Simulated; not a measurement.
# How strongly the parts of Li-Al alloy (310) slab with Au (62 atoms) bind: runs compared

How much energy holds the two parts of Li-Al alloy (310) slab with Au (62 atoms) together, how does it fall off with distance, and how much does it hang on the functional?

Computed with an electronic-structure code: Kohn-Sham DFT, PBE+D4, PAW (set soft_2, large core), plane waves.

**1. The cell as built**

The cell holds 62 atoms: 45 Li, 9 Al and 8 Au. Cell: a = 10.530 Å, b = 11.641 Å, c = 23.217 Å, α = 90.0°, β = 90.0°, γ = 107.5°. It derives from Li (bcc) and Al. Bcc Li (a = 3.51 Å), (310) slab of 9 repeat layers, 3 x 2 surface cells, 12 Å of vacuum; 9 atoms Al at random; 8 Au on hollow sites; displaced by a Gaussian of 0.03 Å. Regions: slab, 54 atoms (45 Li and 9 Al); Au adsorbates, 8 atoms (8 Au). Vacuum lies along c.

Limits known from the start: Spin–orbit coupling is left out, which matters for the levels of the heavy elements.

**2. The reference run**

The reference is a single point at the end of the relaxation.

The parts (lower: slab and upper: Au adsorbates) keep their atoms where they stand in it, and shifted cells move the upper part rigidly.

Its input, with most atom lines left out:

```yaml
crystal:
  lattice:
    - [10.53, 0.0, 0.0]
    - [-3.51, 11.09959, 0.0]
    - [0.0, 0.0, 23.217]
  atoms:
    - { symbol: Li, position: [0.99777, 0.52236, 0.29699] }
    - { symbol: Li, position: [0.41191, 0.79416, 0.33474] }
    - { symbol: Li, position: [0.21593, 0.59119, 0.37373] }
    - { symbol: Al, position: [0.65167, 0.8715, 0.39871] }
    - { symbol: Li, position: [0.41995, 0.72466, 0.45822] }
    - { symbol: Li, position: [0.19337, 0.5039, 0.48552] }
    - { symbol: Li, position: [0.64007, 0.83233, 0.55025] }
    [... atom lines 8 to 62 left out ...]
kpoints:
  mp_grid: { grid: [2, 2, 1] }
hamiltonian:
  xc: pbe
  dispersion: d4
  pseudopotentials: { kind: paw, core: large }
scf:
  occupations: { method: methfessel_paxton, width: 0.15 }
output:
  forces: true
  populations: intrinsic
  dos:
    method: { smearing: { sigma: 0.08 } }
    de: 0.1
    projected:
      site_lists:
        Al: [Al]
        Au: [Au]
        Li: [Li]
        slab: [0, 1, 2, 3, 4, 5, 6, 7, 8, 9, 10, 11, 12, 13, 14, 15, 16, 17, 18, 19, 20, 21, 22, 23, 24, 25, 26, 27, 28, 29, 30, 31, 32, 33, 34, 35, 36, 37, 38, 39, 40, 41, 42, 43, 44, 45, 46, 47, 48, 49, 50, 51, 52, 53]
        Au_adsorbates: [54, 55, 56, 57, 58, 59, 60, 61]
  eigenvalues: true
  write_density: true
  write_potential: true
  volumetric_format: npy
  elf: true
```

| Quantity | Value |
| --- | --- |
| free energy per atom | -1594.4856 eV/atom |
| r.m.s. force component | 0.00889 eV/Å |

13 levels are partly filled, by over 2 % (on the run's k-points), as in a metal.

**3. The runs**

Each row is one run, on 8 threads of Arm Neoverse V2, shared host. The free energy is the program's total, comparable only between runs with the same functional, potentials and atoms, or as a whole against its parts.

```
                                 run  atoms    outcome  ionic steps, all passes  free energy (eV)   time  host memory (GiB)
           Single point at the start     62  converged                        -        -98845.332   23 s                9.9
                          Relaxation     62  converged                       26        -98858.108  6 min                9.9
Single point at the relaxed geometry     62  converged                        -        -98858.108   43 s                 10
                The lower part alone     54  converged                        -        -14043.684   20 s                7.9
                The upper part alone      8  converged                        -        -84791.485   30 s                5.6
          Upper part moved by +0.3 Å     62  converged                        -        -98857.307   30 s                 10
          Upper part moved by -0.3 Å     62  converged                        -        -98856.928   30 s                 10
          Upper part moved by +0.8 Å     62  converged                        -        -98854.053   29 s                 10
          Upper part moved by +1.6 Å     62  converged                        -        -98848.467   28 s                 10
            Upper part moved by +3 Å     62  converged                        -        -98841.945   29 s                 10
              Whole cell, PBE+D3(BJ)     62  converged                        -       -119256.479   23 s                 11
              Lower part, PBE+D3(BJ)     54  converged                        -        -14049.398   12 s                7.7
              Upper part, PBE+D3(BJ)      8  converged                        -       -105182.713   35 s                6.8
                     Whole cell, LDA     62  converged                        -       -116609.147   24 s                 10
                     Lower part, LDA     54  converged                        -        -13682.018   12 s                7.4
                     Upper part, LDA      8  converged                        -       -102900.048   31 s                6.5
```

In some runs the program notes that potentials were chosen by core size, the dispersion model switches parameters near this geometry, the exchange-correlation potential is rough where the density is thin, starting moments were not kept and the stability of the SCF solution was not settled. Further notices: relaxed geometry near dispersion switch.

**4. Interaction energy**

Whole cell less its two parts, each frozen at the geometry of the whole and solved in the same cell with the same functional, so that energy zeros cancel. The upper part is 'Au adsorbates' and the lower part 'slab'. The nearest atoms of the two parts stand 2.50 Å apart. The face is 116.9 Å².

```
functional  interaction energy (eV)  of it, the added dispersion term (eV)  per area (meV/Å²)  per area (J/m²)  per atom of the upper part (meV)
    PBE+D4                  -22.939                                 -1.291             -196.3            -3.14                           -2867.4
PBE+D3(BJ)                  -24.369                                 -2.709             -208.5            -3.34                           -3046.1
       LDA                  -27.082                                      -             -231.7            -3.71                           -3385.2
```

**5. Energy against separation**

The upper part is moved rigidly along the normal from its place in the reference.

```
shift (Å)  energy change (eV)  per area (meV/Å²)  share of the binding lost (%)
     -0.3               1.180              10.10                              -
     +0.0               0.000               0.00                              -
     +0.3               0.801               6.85                              3
     +0.8               4.055              34.69                             18
     +1.6               9.641              82.48                             42
     +3.0              16.163             138.29                             70
```

**6. Levels of whole and parts**

```
      cell  level spacing (eV)  vacuum level at the upper face, over the highest filled level, or over E_F where no gap is given (eV)  moment (μB)
     whole                   -                                                                                                      -      no spin
lower part                   -                                                                                                   2.73      no spin
upper part                   -                                                                                                   6.21          0.0
```

A dash marks a cell without a clear gap, or without a flat potential in the vacuum.

**7. What came out**

The parts bind with 196.3 meV/Å² (22.9 eV for the cell) at the level PBE+D4, far more than van der Waals binding between intact sheets, and bonds of chemical length cross the interface. The layer holds 2 separate molecules or atoms, so the energy is -11.47 eV each on average, measured against the free-standing layer, not against single molecules. The added dispersion term contributes -1.291 eV, the functional itself -21.648 eV. At this one geometry the functionals range from -231.7 (LDA) to -196.3 meV/Å² (PBE+D4). The curvature over ±0.3 Å is 3.0×10²⁰ N/m³. At +3.0 Å, 70 % of the binding is lost; the shift also narrows the vacuum to the periodic image.

**Limits.** The parts are frozen, so the energy of their deformation isn't counted. No correction is made for dipoles across the vacuum, and the parts also feel their periodic images through it. The program warns that the dispersion model switches its C6 values near this geometry, which can put artefacts into forces and pressure. The relaxed geometry lies near a switch of the dispersion model's C6 values, so it may be an artefact of their interpolation. The slab bears a dipole and has periodic images along its normal, so a spurious field crosses the vacuum. The host structure and its lattice constant were typed by rule, without a check against the phase diagram.

The DFT runs together took 13 min of wall time.

[Logs are printed without paths, hosts, clocks, repeated set-up lines and the standing remarks that a program may print on its own settings, such as how far it seeks lower states.]

[Hosts, paths, dates, database ids (printed as entryN), source tags and the programs' standing remarks are cut or masked in the printed files.]
